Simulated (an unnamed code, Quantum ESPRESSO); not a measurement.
## The valence band of La2AlCo2C as photoemission sees it

What would valence photoemission of La2AlCo2C look like, and what sets its shape? Spin–orbit coupling is left out of the bands throughout.

Calculated with the unnamed code and Quantum ESPRESSO 7.5; DFT, LDA, plane-wave PAW, default files, scalar-relativistic, in the first sound run; inputs show where later runs differ.

Most raw output is cut from this account.

## Step 1: The structure

Symmetry: Immm, No. 71, orthorhombic system. The conventional cell has a = 4.184 Å, b = 6.116 Å, c = 9.091 Å, α = 90.00°, β = 90.00°, γ = 90.00°. Nearest to La lie 2 C at 2.71 Å. Co has 1 C at 1.79 Å and 2 Al at 2.44 Å nearest. Nearest to Al lie 4 Co at 2.44 Å. Nearest to C lie 2 Co at 1.79 Å and 4 La at 2.71 Å. Farther neighbours are not listed.

## Step 2: Self-consistent run, DOS and bands

First the ground state, then the DOS by atom and shell, which the cross sections turn into spectra. The DOS is taken on a denser mesh than the density.

The input, input.yaml:

```yaml
crystal:
  lattice:
    - [-2.09205, 3.05805, 4.5455]
    - [2.09205, -3.05805, 4.5455]
    - [2.09205, 3.05805, -4.5455]
  atoms:
    - { symbol: La, position: [0.81077, 0.31077, 0.5] }
    - { symbol: La, position: [0.18923, 0.68923, 0.5] }
    - { symbol: Co, position: [0.70668, 0.0, 0.70668], spin: 2.0 }
    - { symbol: Co, position: [0.29332, 0.0, 0.29332], spin: 2.0 }
    - { symbol: Al, position: [0.5, 0.5, 0.0] }
    - { symbol: C, position: [0.0, 0.0, 0.0] }
magnetization:
  spin_polarized: true
kpoints:
  mp_grid: { grid: [10, 10, 10] }
  band_path:
    path:
      - [[0.0, 0.0, 0.0], [0.5, 0.5, -0.5], [0.302957, 0.697043, -0.302957]]
      - [[-0.302957, 0.302957, 0.302957], [0.0, 0.0, 0.0], [0.363153, -0.363153, 0.363153]]
      - [[0.636847, 0.363153, -0.363153], [0.5, 0.5, -0.5]]
      - [[0.0, 0.0, 0.0], [0.0, 0.5, 0.0], [0.25, 0.25, 0.25], [0.5, 0.0, 0.0], [0.0, 0.0, 0.0]]
    npoints: 10
scf:
  occupations: { method: fermi_dirac, width: 0.05 }
  n_extra_bands: 16
hamiltonian:
  xc: lda
  pseudopotentials: { kind: paw }
output:
  forces: true
  stress: true
  dos:
    projected: true
    de: 0.05
    e_range: [-30, 12]
    nscf_kmesh: { grid: [16, 16, 16] }
  fatbands: true
  write_density: true
  write_potential: true
  elf: true
  volumetric_format: npy
```

Run with:

```sh
$ dft run input.yaml --threads 4 --pin off --max-ram 8192MiB --backend cpu --events-out ev --progress --plain --runs-dir out
```

Run time: 1.7 min. Hardware: 4 threads of Arm Neoverse V2, shared host; peak memory 2.8 GiB; 6.6 min of CPU time.

This step gave:

```
free energy                                    : -23035.7135 eV
energy at zero smearing                        : -23035.6965 eV
smearing term TS                               : 0.03395 eV
Fermi energy                                   : 11.77 eV
symmetry operations                            : 8
pressure                                       : -7.721 GPa
zero of energy                                 : Fermi level
share of occupied states in no projected shell : 0.0073 of the occupied states in the window
DOS at the Fermi level                         : 3.713 states/eV/cell
```

The electronic bands at the labelled points (eV, zero at the Fermi level; # counts the bands kept):

```tsv
point	up #15	up #16	up #17	up #18	down #15	down #16	down #17	down #18
Γ	-1.09	-0.49	0.22	0.74	-1.09	-0.49	0.22	0.74
halfway	-1.06	-0.28	0.85	1.16	-1.06	-0.28	0.85	1.16
X	-1.10	0.40	0.47	0.74	-1.10	0.40	0.47	0.74
halfway	-1.09	0.17	0.37	0.50	-1.09	0.17	0.37	0.50
F2	-0.77	-0.21	0.04	0.28	-0.77	-0.21	0.04	0.28
jump to Σ0	-0.77	-0.21	0.04	0.28	-0.77	-0.21	0.04	0.28
halfway	-0.70	-0.03	0.01	0.27	-0.70	-0.03	0.01	0.27
Γ	-1.09	-0.49	0.22	0.74	-1.09	-0.49	0.22	0.74
halfway	-0.24	-0.21	0.60	0.81	-0.24	-0.21	0.60	0.81
Y0	-0.21	0.46	0.64	0.74	-0.21	0.46	0.64	0.74
jump to U0	-0.21	0.46	0.64	0.74	-0.21	0.46	0.64	0.74
halfway	-0.71	0.50	0.52	0.67	-0.71	0.50	0.52	0.67
X	-1.10	0.40	0.47	0.74	-1.10	0.40	0.47	0.74
jump to Γ	-1.09	-0.49	0.22	0.74	-1.09	-0.49	0.22	0.74
halfway	-0.89	-0.11	0.25	0.36	-0.89	-0.11	0.25	0.36
R	-0.81	-0.74	0.30	0.40	-0.81	-0.74	0.30	0.40
halfway	-1.08	-0.17	0.29	0.52	-1.08	-0.17	0.29	0.52
W	-0.63	0.50	0.59	0.70	-0.63	0.50	0.59	0.70
halfway	-0.56	0.16	0.41	0.49	-0.56	0.16	0.41	0.49
S	-0.12	0.22	0.26	0.64	-0.12	0.22	0.26	0.64
halfway	-0.60	-0.26	0.55	0.87	-0.60	-0.26	0.55	0.87
Γ	-1.09	-0.49	0.22	0.74	-1.09	-0.49	0.22	0.74
```

Of the projections kept (La s, La d, La f, Co s, Co d, Al s, Al p, C s, C p, not projected), the largest for each band there; the rest of the weight can lie on other orbitals:

```tsv
point	up #15	up #16	up #17	up #18	down #15	down #16	down #17	down #18
Γ	Co d 0.97	La d 0.39	La d 0.71	La d 0.87	Co d 0.97	La d 0.39	La d 0.71	La d 0.87
X	Co d 0.95	La d 0.27	La d 0.53	La d 0.63	Co d 0.95	La d 0.27	La d 0.53	La d 0.63
F2	Co d 0.35	Co d 0.36	La d 0.36	La d 0.75	Co d 0.35	Co d 0.36	La d 0.36	La d 0.75
Σ0	Co d 0.35	Co d 0.36	La d 0.36	La d 0.75	Co d 0.35	Co d 0.36	La d 0.36	La d 0.75
Γ	Co d 0.97	La d 0.39	La d 0.71	La d 0.87	Co d 0.97	La d 0.39	La d 0.71	La d 0.87
Y0	Co d 0.52	La d 0.46	La d 0.54	La d 0.47	Co d 0.52	La d 0.46	La d 0.54	La d 0.47
```

The DOS has structure finer than the step of the table below, so its rows give means over 0.5 eV, whole bins alone (the curve runs from -18.3 to 1.98 eV). Peaks (eV: height): total -16.73: 11.9, -16.02: 14.3, -15.82: 18.5, -1.43: 15.6; Co 3d -3.62: 3.09, -1.23: 13.0, 0.38: 3.50; La 5d -9.82: 1.28, -1.62: 2.00, 0.47: 4.19, 1.77: 2.13; C 2p -4.22: 2.10, -3.62: 2.99, -0.82: 0.573, 0.47: 0.907; Al 3p -2.52: 1.63, -2.33: 1.55, -0.62: 0.746, 0.57: 0.733.

* holds the states left over by the projection beside any projected weight of its own, shared among the starred shells. Table of DOS by E, zero at the Fermi level; means over each step; 7 of 13 lines; values in states/eV/cell:

```tsv
E (eV)	total	Co 3d	La 5d	C 2p	Al 3p	C 2s	Co 4s
-17.5	0	0	0	0	0	0	0
-17.0	2.27	0.00592	0.0279	0.0147	0.0364	0.0622	0.0669
-16.5	9.47	0.0193	0.111	0.133	0.128	0.0847	0.0876
-16.0	11.8	0.0245	0.101	0.0825	0.0453	0.0144	0.0210
-15.5	0.464	0.00127	0.00451	0.00116	0.00221	1.1e-4	0.00142
-15.0	0	0	0	0	0	0	0
-14.5	0	0	0	0	0	0	0
-14.0	0	0	0	0	0	0	0
-13.5	0	0	0	0	0	0	0
-13.0	0	0	0	0	0	0	0
-12.5	0	0	0	0	0	0	0
-12.0	0	0	0	0	0	0	0
-11.5	0	0	0	0	0	0	0
-11.0	0	0	0	0	0	0	0
-10.5	0.00843	6.1e-4	3.1e-4	0	7.8e-6	0.00451	9.8e-4
-10.0	3.75	0.293	0.391	3.1e-4	0.0184	2.18	0.318
-9.5	0.237	0.0185	0.0319	1.2e-5	9.2e-4	0.139	0.0185
-9.0	0	0	0	0	0	0	0
-8.5	0	0	0	0	0	0	0
-8.0	0	0	0	0	0	0	0
-7.5	0	0	0	0	0	0	0
-7.0	0	0	0	0	0	0	0
-6.5	0.294	0.0178	0.0378	0.0276	0.00192	0.00323	0.0857
-6.0	1.86	0.119	0.255	0.128	0.0393	0.0490	0.422
-5.5	1.31	0.140	0.207	0.127	0.0699	0.0178	0.195
-5.0	0.816	0.137	0.138	0.0672	0.0275	0.00580	0.0414
-4.5	1.76	0.484	0.203	0.572	0.0739	0.00495	0.110
-4.0	3.40	1.18	0.381	1.27	0.0941	0.00346	0.109
-3.5	5.30	1.97	0.646	1.92	0.137	0.00327	0.0253
-3.0	2.71	1.19	0.317	0.533	0.339	0.0155	0.114
-2.5	6.00	3.10	0.771	0.196	1.21	0.0371	0.278
-2.0	6.84	4.32	1.07	0.215	0.645	0.0267	0.171
-1.5	13.7	10.4	1.62	0.248	0.410	0.0470	0.242
-1.0	8.29	6.06	0.789	0.393	0.360	0.0333	0.0741
-0.5	4.01	1.71	0.904	0.257	0.622	0.0126	0.0306
0.0	4.20	1.56	1.41	0.282	0.457	0.0175	0.0332
0.5	8.56	2.49	3.49	0.665	0.631	0.0166	0.0583
1.0	3.63	0.675	1.66	0.140	0.218	0.0162	0.0276
1.5	8.28	0.597	1.79	0.171	0.208	0.0136	0.0552
```

Sums over each group's atoms; a table of it gives point samples, which can step over narrow peaks. The DOS of the group by E, zero at the Fermi level; 7 of 10 lines; values in states/eV:

```tsv
E (eV)	Co3: Co 3d	La1: La 5d	C6: C 2p	Al5: Al 3p	C6: C 2s	Co3: Co 4s	La1: La 6s
-18	0	0	0	0	0	0	0
-17	0.00330	0.0162	0.00577	0.0243	0.0423	0.0552	0.0107
-16	0.0284	0.117	0.0872	0.0473	0.0171	0.0223	0.0453
-15	0	0	0	0	0	0	0
-14	0	0	0	0	0	0	0
-13	0	0	0	0	0	0	0
-12	0	0	0	0	0	0	0
-11	0	0	0	0	0	0	0
-10	0.320	0.418	3.7e-4	0.0199	2.38	0.352	0.253
-9	0	0	0	0	0	0	0
-8	0	0	0	0	0	0	0
-7	0	0	0	0	0	0	0
-6	0.125	0.267	0.131	0.0403	0.0585	0.445	0.174
-5	0.130	0.138	0.0482	0.0197	0.00525	0.0290	0.0321
-4	1.05	0.292	1.09	0.0717	0.00239	0.0870	0.130
-3	1.26	0.338	0.570	0.347	0.0158	0.116	0.101
-2	4.03	1.01	0.223	0.610	0.0204	0.184	0.131
-1	5.57	0.720	0.387	0.338	0.0298	0.0602	0.117
0	1.51	1.34	0.260	0.450	0.0178	0.0321	0.103
1	0.618	1.53	0.124	0.176	0.0174	0.0243	0.0850
```

Simulated valence spectra by photon energy, shown to 13 eV, since a deeper line would dwarf them at some energies; the 100 % can be that line's tail at the edge; this run's widths, added to any smearing of the DOS itself: Gaussian 0.3 eV, Lorentzian 0.2 eV plus 0.05 an eV of depth. Intensity against binding energy, zero at the Fermi level; values in % of the maximum within 13 eV:

```tsv
binding energy (eV)	21.2 eV	40.8 eV	150 eV	1486.7 eV	5950 eV
-1.0	2.14	1.55	1.34	1.77	3.38
-0.5	4.40	2.90	2.49	3.30	5.51
0.0	26.3	13.4	10.7	16.3	25.1
0.5	48.5	29.7	25.3	32.9	46.2
1.0	70.2	66.0	64.1	65.2	65.7
1.5	99.5	96.4	95.3	97.6	99.4
2.0	67.7	54.9	51.5	57.5	70.2
2.5	49.6	37.8	34.1	39.6	56.6
3.0	41.2	24.5	18.5	22.0	34.1
3.5	69.0	33.3	20.5	25.0	39.8
4.0	53.3	24.9	14.6	19.0	34.4
4.5	29.2	13.5	7.76	11.9	26.7
5.0	13.9	6.42	3.78	8.45	24.5
5.5	13.2	5.64	3.05	9.54	33.3
6.0	11.9	4.93	2.49	9.87	38.8
6.5	5.37	2.40	1.24	4.66	19.1
7.0	2.23	1.22	0.673	2.23	9.56
7.5	1.52	0.960	0.524	1.80	8.19
8.0	1.36	0.939	0.490	1.81	8.48
8.5	1.58	1.13	0.561	2.13	9.81
9.0	2.68	1.86	0.897	3.19	13.2
9.5	7.79	5.09	2.44	7.53	25.6
10.0	12.6	8.34	4.04	11.9	38.8
10.5	4.40	3.18	1.49	5.41	22.3
11.0	1.68	1.49	0.622	3.46	18.4
11.5	-	1.10	0.389	3.28	20.0
12.0	-	1.03	0.304	3.66	23.8
12.5	-	1.11	0.275	4.44	29.9
```

Maxima picked by a test of local sharpness, so broad peaks and shoulders can be missing; peaks within 0.45 eV of a curve's cut are left out. Valence peaks, by row:

```tsv
photon energy (eV)	binding energy (eV)	height (% of the maximum within 13 eV)	main shell	its share (%)
21.2	9.9	13.59	C 2s	48.54
21.2	3.6	72.82	C 2p	60.49
21.2	1.5	100	Co 3d	45.52
40.8	16.2	33.9	La 5p	96.26
40.8	9.9	8.876	C 2s	67.76
40.8	3.6	34.65	Co 3d	50.02
40.8	1.4	100	Co 3d	88.48
150	16.25	4.429	La 5p	90.99
150	9.9	4.293	C 2s	57.42
150	3.6	21	Co 3d	89.88
150	1.35	100	Co 3d	96.61
1487	16.2	167.9	La 5p	99.09
1487	9.9	12.6	C 2s	48.66
1487	5.85	10.28	Al 3s	30.56
1487	3.6	25.93	Co 3d	59.26
1487	1.4	100	Co 3d	78.46
5950	16.2	1189	La 5p	99.57
5950	9.9	40.17	C 2s	33.03
5950	5.9	39.65	Co 4s	32.76
5950	3.65	41.87	La 5d	37.98
5950	1.5	100	Co 3d	38.81
```

Shapes are the site's partial DOS without matrix elements, which overweights lines from ligand s bands. The intensity by emission energy less the core level's binding energy, zero at the Fermi level; read off at these points; 7 of 10 lines; values in % of the unpolarised maximum:

```tsv
emission energy less the core level's binding energy (eV)	Co L-alpha	Al K-beta	Al K-beta, E along x	Al K-beta, E along y	Al K-beta, E along z	Al L2,3	C K
-18.0	0.117	1.45	0.885	1.62	1.83	0.328	0.591
-17.0	0.203	4.79	2.66	5.49	6.22	1.46	2.68
-16.0	0.258	4.91	2.88	5.31	6.53	1.29	3.55
-15.0	0.190	1.65	1.19	1.64	2.13	0.355	0.883
-14.0	0.186	0.718	0.579	0.727	0.846	0.217	0.329
-13.0	0.223	0.506	0.479	0.508	0.529	0.218	0.224
-12.0	0.306	0.482	0.521	0.487	0.435	0.265	0.206
-11.0	0.593	0.638	0.754	0.708	0.448	0.378	0.227
-10.0	1.58	1.24	1.54	1.59	0.582	0.687	0.289
-9.0	0.929	0.945	1.27	0.986	0.575	0.907	0.394
-8.0	0.790	1.06	1.60	0.891	0.697	1.92	0.641
-7.0	1.24	1.95	3.60	1.27	0.987	10.9	1.78
-6.0	2.88	5.99	14.0	2.35	1.64	91.8	8.28
-5.0	6.40	9.74	19.5	6.23	3.43	75.3	18.1
-4.0	19.0	20.1	24.2	22.3	13.7	35.6	88.2
-3.0	31.0	62.7	75.0	72.6	40.4	7.94	53.0
-2.6	43.2	92.5	117	83.5	77.0	6.13	27.2
-2.4	52.2	99.4	125	79.6	93.7	6.79	22.0
-2.3	57.3	99.6	124	76.3	98.7	7.37	20.7
-2.0	75.0	89.6	107	65.4	96.7	9.73	19.3
-1.4	99.6	63.3	75.0	54.3	60.4	14.0	21.7
-1.0	80.2	60.8	68.3	54.9	58.7	13.8	25.2
0.0	18.3	37.2	26.2	33.6	48.3	1.92	8.12
1.0	3.67	5.29	4.58	4.73	6.05	0.308	0.702
```

Table of broadened DOS, unweighted empty DOS by E, zero at the Fermi level:

```tsv
E (eV)	broadened DOS, unweighted empty DOS (states/eV/cell)
-0.925	4.7e-5
-0.825	3.3e-4
-0.725	0.00189
-0.625	0.00901
-0.525	0.0355
-0.425	0.117
-0.325	0.321
-0.225	0.746
-0.125	1.48
-0.025	2.56
0.075	3.90
0.175	5.35
0.275	6.68
0.375	7.62
0.475	7.97
0.575	7.70
0.675	6.93
0.775	5.92
0.875	4.94
0.975	4.20
1.075	3.87
1.175	4.05
1.275	4.83
1.375	6.25
```

Electrostatic potential energy in the bc plane of the conventional cell at fractional x = 0.000, with atoms of La and Co and Al and C within 0.2 Å of it. With pseudopotentials it is smooth inside the atoms' cores, unlike the true potential.

Ten even steps from '0' (-45 eV) to '9' (14 eV), each cell a mean:
```
04730016984001661
68974368997435897
99998899999889999
99999999999999999
99999987667999999
99999863224799999
99999741432689999
99999732741589999
99999852213799999
78999975446899987
76899998888999876
87799999999999868
86799999889999867
67899987678999976
88999863225799998
99999741422689999
99999732741589999
99999841223689999
99999875346899999
99999998788999999
99999999999999999
89987789998778999
36852138995213784
02730016983000550
```
Columns run along b (6.1 Å; values clipped at the 3rd and 97th percentile), rows up along c (9.1 Å), edges of the conventional cell, whose origin can differ from the input's. Atoms in or near the plane, at fractional coordinates: La at (0.50, 0.31), La at (0.50, 0.69), Co at (0.71, 0.00), Co at (0.29, 0.00), Al at (0.00, 0.50), C at (0.00, 0.00).

Valence density in the bc plane of the conventional cell at fractional x = 0.000, with atoms of La and Co and Al and C within 0.2 Å of it. It is the smooth field of the valence electrons, not physical close to the nuclei.

Values in e/Å³, 13 rows by 16 columns, each cell a mean:
```
 1  1  1  3 13 11  2  0  0  1  6 16  6  1  1  1
 0  0  0  0  0  0  0  0  0  0  0  0  0  0  0  0
 0  0  0  0  0  0  0  1  1  1  0  0  0  0  0  0
 0  0  0  0  0  1  1  2  2  2  1  0  0  0  0  0
 0  0  0  0  0  1  1  2  2  1  1  0  0  0  0  0
 0  0  0  0  0  0  0  1  1  0  0  0  0  0  0  0
 0  0  0  0  0  0  0  0  0  0  0  0  0  0  0  0
 0  0  0  0  0  0  1  1  1  1  0  0  0  0  0  0
 0  0  0  0  0  1  1  2  2  2  1  0  0  0  0  0
 0  0  0  0  0  0  1  2  2  1  1  0  0  0  0  0
 0  0  0  0  0  0  0  0  1  0  0  0  0  0  0  0
 0  0  0  0  1  1  0  0  0  0  1  1  1  0  0  0
 2  1  1  4 23 19  3  0  0  1 10 27 10  2  1  2
```
Columns run along b (6.1 Å), rows up along c (9.1 Å), edges of the conventional cell, whose origin can differ from the input's. Atoms in or near the plane, at fractional coordinates: La at (0.50, 0.31), La at (0.50, 0.69), Co at (0.71, 0.00), Co at (0.29, 0.00), Al at (0.00, 0.50), C at (0.00, 0.00).

ELF of down spins in the bc plane of the conventional cell at fractional x = 0.000, with atoms of La and Co and Al and C within 0.2 Å of it. It is the smooth field of the valence electrons, not physical close to the nuclei.

Ten even steps from '0' (0.06) to '9' (0.93), each cell a mean:
```
37427851212785275
77413321321332267
65422112321122356
23332211111123332
01121125653112210
00100268778510100
11100486248720111
33310585027720233
55420377668511455
35541147886213554
02553112432124530
10454100000125510
00453100110024520
13542125663113542
55531268887412455
54420486248611345
22200585027720122
01100487468610110
00110157776311110
11222112332112221
44332211211122344
76412212321121267
67425531322553276
17438961213896274
```
Columns run along b (6.1 Å), rows up along c (9.1 Å), edges of the conventional cell, whose origin can differ from the input's. Atoms in or near the plane, at fractional coordinates: La at (0.50, 0.31), La at (0.50, 0.69), Co at (0.71, 0.00), Co at (0.29, 0.00), Al at (0.00, 0.50), C at (0.00, 0.00).

Recipe: projected DOS times atomic cross section and asymmetry factor (unpolarised light, 90° from the beam), occupied states only, Fermi edge at 300 K, a Lorentzian width of 0.2 eV growing by 0.05 eV per eV of binding energy, and a resolution of 0.3 eV. Curves are cut 10 eV under the photon energy, above any shell that the free atom's threshold puts out of reach, or at the lower edge of the window: 11.2 eV at 21.2 eV, 18.4 eV at 40.8 eV, 18.4 eV at 150 eV, 18.4 eV at 1486.7 eV and 18.4 eV at 5950 eV. A star in tables and legends marks shells that hold the states left over by the projection (0.7 % of the filled ones), a stand-in for orbitals that the files don't project on. Matrix elements of the solid and inelastic losses aren't modelled, nor non-dipole terms, which matter above 3 keV.

How the area divides among the shells (%):

```tsv
shell	21.2 eV	40.8 eV	150 eV	1486.7 eV	5950 eV
La 5p	0.0	23.2	4.3	60.2	87.7
La 5d	42.1	7.3	0.4	8.9	4.2
La 4f	0.4	1.4	3.0	1.1	0.1
Co 4s	0.2	0.3	0.3	1.5	2.1
Co 3d	26.0	53.8	87.9	24.2	2.6
C 2s	2.8	3.0	1.8	1.5	0.7
C 2p	27.1	9.4	1.0	0.1	0.0
```

The starting moments died away, so the state found is non-magnetic. At the Fermi level the DOS is 3.71 states/eV a cell, and on the broadened curves Co 3d holds 38 % of the total there.

## Step 3: Antiparallel moments

The spectrum can hang on the magnetic order, so an antiparallel start is tried.

Edit input.yaml of step 2 so:

```diff
@@ -9,3 +9,3 @@
     - { symbol: Co, position: [0.70668, 0.0, 0.70668], spin: 2.0 }
-    - { symbol: Co, position: [0.29332, 0.0, 0.29332], spin: 2.0 }
+    - { symbol: Co, position: [0.29332, 0.0, 0.29332], spin: -2.0 }
     - { symbol: Al, position: [0.5, 0.5, 0.0] }
@@ -38,5 +38 @@
   fatbands: true
-  write_density: true
-  write_potential: true
-  elf: true
-  volumetric_format: npy
```

Elapsed: 5.8 min, on 4 threads; peak memory 2.8 GiB.

Numbers from this step:

* symmetry operations: 4
* pressure: -7.722 GPa

Electronic bands along the path, in eV, zero at the Fermi level; # counts the bands kept:

(Unchanged from step 2.)

Of the projections kept (La s, La d, La f, Co s, Co d, Al s, Al p, C s, C p, not projected), the largest for each band there; the rest of the weight can lie on other orbitals:

(Unchanged from step 2.)

Simulated valence spectra by photon energy, shown to 13 eV, since a deeper line would dwarf them at some energies; the 100 % can be that line's tail at the edge; this run's widths, added to any smearing of the DOS itself: Gaussian 0.15 eV, Lorentzian 0.2 eV. Intensity against binding energy, zero at the Fermi level; values in % of the maximum within 13 eV:

```tsv
binding energy (eV)	21.2 eV	150 eV	250 eV	1486.7 eV	5414.7 eV
-1.0	1.38	0.915	0.926	1.10	1.51
-0.5	2.84	1.72	1.75	2.14	2.92
0.0	20.9	9.03	9.36	13.4	20.2
0.5	39.2	21.5	21.9	27.7	38.2
1.0	60.7	55.8	55.9	56.9	57.0
1.5	99.5	93.9	94.1	97.0	99.4
2.0	58.6	44.9	45.2	50.2	59.7
2.5	45.0	33.3	33.5	38.1	50.0
3.0	30.4	15.5	15.6	18.0	24.7
3.5	61.2	21.1	21.1	25.0	35.3
4.0	36.6	12.2	12.2	14.9	22.8
4.5	19.0	6.10	6.16	8.71	16.1
5.0	7.95	2.55	2.69	5.41	13.1
5.5	9.80	2.43	2.63	7.00	20.7
6.0	10.5	2.27	2.57	8.84	30.5
6.5	2.48	0.652	0.709	2.01	6.72
7.0	0.798	0.312	0.326	0.669	2.01
7.5	0.543	0.240	0.249	0.496	1.53
8.0	0.454	0.209	0.218	0.454	1.47
8.5	0.464	0.209	0.220	0.494	1.64
9.0	0.690	0.283	0.300	0.724	2.30
9.5	2.98	1.04	1.11	2.74	7.29
10.0	16.0	5.90	6.30	15.0	38.2
10.5	1.17	0.470	0.503	1.32	4.23
11.0	0.412	0.185	0.201	0.653	2.76
11.5	-	0.124	0.138	0.569	2.83
12.0	-	0.102	0.116	0.602	3.30
12.5	-	0.0919	0.109	0.704	4.10
```

Maxima picked by a test of local sharpness, so broad peaks and shoulders can be missing; peaks within 0.45 eV of a curve's cut are left out. Valence peaks, by row:

```tsv
photon energy (eV)	binding energy (eV)	height (% of the maximum within 13 eV)	main shell	its share (%)
21.2	9.85	23.37	La 5d	51.94
21.2	5.9	10.77	La 5d	59.99
21.2	4.2	42.5	C 2p	59.8
21.2	3.6	70.55	C 2p	53.95
21.2	1.5	100	Co 3d	55.14
150	16.55	7.647	La 5p	92.47
150	16.05	9.333	La 5p	95.31
150	9.9	8.1	C 2s	50.69
150	4.15	13.31	Co 3d	88.27
150	3.6	23.83	Co 3d	89.39
150	3.1	15.84	Co 3d	92.5
150	1.35	100	Co 3d	96.26
250	16.55	12.51	La 5p	94.84
250	16.05	15.41	La 5p	96.84
250	9.9	8.664	C 2s	49.99
250	4.15	13.28	Co 3d	87.53
250	3.6	23.81	Co 3d	88.5
250	3.1	15.84	Co 3d	91.55
250	1.35	100	Co 3d	95.23
1487	16.55	185	La 5p	98.74
1487	16.05	231.3	La 5p	99.34
1487	9.9	20.8	C 2s	50.24
1487	5.95	9.025	Al 3s	30.4
1487	4.2	16.68	Co 3d	59.03
1487	3.6	28.55	Co 3d	63.75
1487	1.4	100	Co 3d	81.55
5415	16.55	1206	La 5p	99.37
5415	16.05	1512	La 5p	99.72
5415	9.9	51.69	C 2s	41.09
5415	5.95	30.9	Co 4s	33.43
5415	4.2	27.78	La 5d	32.47
5415	3.65	40.78	La 5d	44.43
5415	1.5	100	Co 3d	49.08
```

Spectra as before, but with a recipe of its own (widths, and in some runs the light), which changes peak heights and what is resolved: Gaussian 0.15 eV, Lorentzian 0.2 eV plus 0 times the binding energy, unpolarised light, analyser at 45°, Fermi edge at 77 K; some photon energies differ too.

(Part 1 of 2 ends here.)

[Logs are printed without paths, hosts, clocks, repeated set-up lines and the standing remarks that a program may print on its own settings, such as how far it seeks lower states.]

[Hosts, paths, dates, database ids (printed as entryN), source tags and the programs' standing remarks are cut or masked in the printed files.]

[Maps of the electrostatic potential energy from the unnamed code leave out the sawtooth potential of an applied field or a dipole correction, so their vacuum need not be flat; work functions include it.]

[Peak lists hold at most the 14 tallest peaks of each spectrum; further lines can be left out.]
